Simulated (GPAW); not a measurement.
Records of electronic-structure calculations.

```
Conductance along a series: an Ir chain with one bond drawn out
1.0
     9.00000    0.00000    0.00000
     0.00000    9.00000    0.00000
     0.00000    0.00000   32.40000
Ir
14
Direct
  0.50000 0.50000 0.03549
  0.50000 0.50000 0.10648
  0.50000 0.50000 0.17747
  0.50000 0.50000 0.24846
  0.50000 0.50000 0.31944
  0.50000 0.50000 0.39043
  0.50000 0.50000 0.46142
  0.50000 0.50000 0.53858
  0.50000 0.50000 0.60957
  0.50000 0.50000 0.68056
  0.50000 0.50000 0.75154
  0.50000 0.50000 0.82253
  0.50000 0.50000 0.89352
  0.50000 0.50000 0.96451
# method: GPAW LCAO, PAW setups; Landauer transmission from Green's functions with principal layers (ASE), zero bias
# program: GPAW 26.7.0
# settings of one run: stretch 0.2 Å, DZP basis, PBE, grid spacing 0.2 Å, smearing width 0.1 eV, energies (-2, 2, 0.05) eV, broadening 0.0001 eV, 10 k-points along the leads, period 11.5 Å, temperature 300 K, bias (0.1, 0.2, 0.5, 1, 1.5, 2) V
# cost: 9 runs, 39 min in all on 1 thread of Arm Neoverse N1, shared host (the runs of this entry)
# notes: The geometry was built from estimated bond lengths and not relaxed, so the numbers describe this model structure. The run had no spin polarisation, so a magnetic state, which chains and small molecules with open shells often have, wasn’t tested. Spin-orbit coupling is left out, which matters for the heavy atoms here. The currents use the zero-bias T(E) throughout, which holds only while the bias is small against the distance to the nearest feature. Atomic orbitals end short of the vacuum, so tunnelling across a wide gap comes out too low.
# conductance, first and last member: 5.60 and 0.0308 G₀
# largest and smallest: 5.60 and 0.0308 G₀
```

[Logs are printed without paths, hosts, clocks, repeated set-up lines and the standing remarks that a program may print on its own settings, such as how far it seeks lower states.]

[Hosts, paths, dates, database ids (printed as entryN), source tags and the programs' standing remarks are cut or masked in the printed files.]
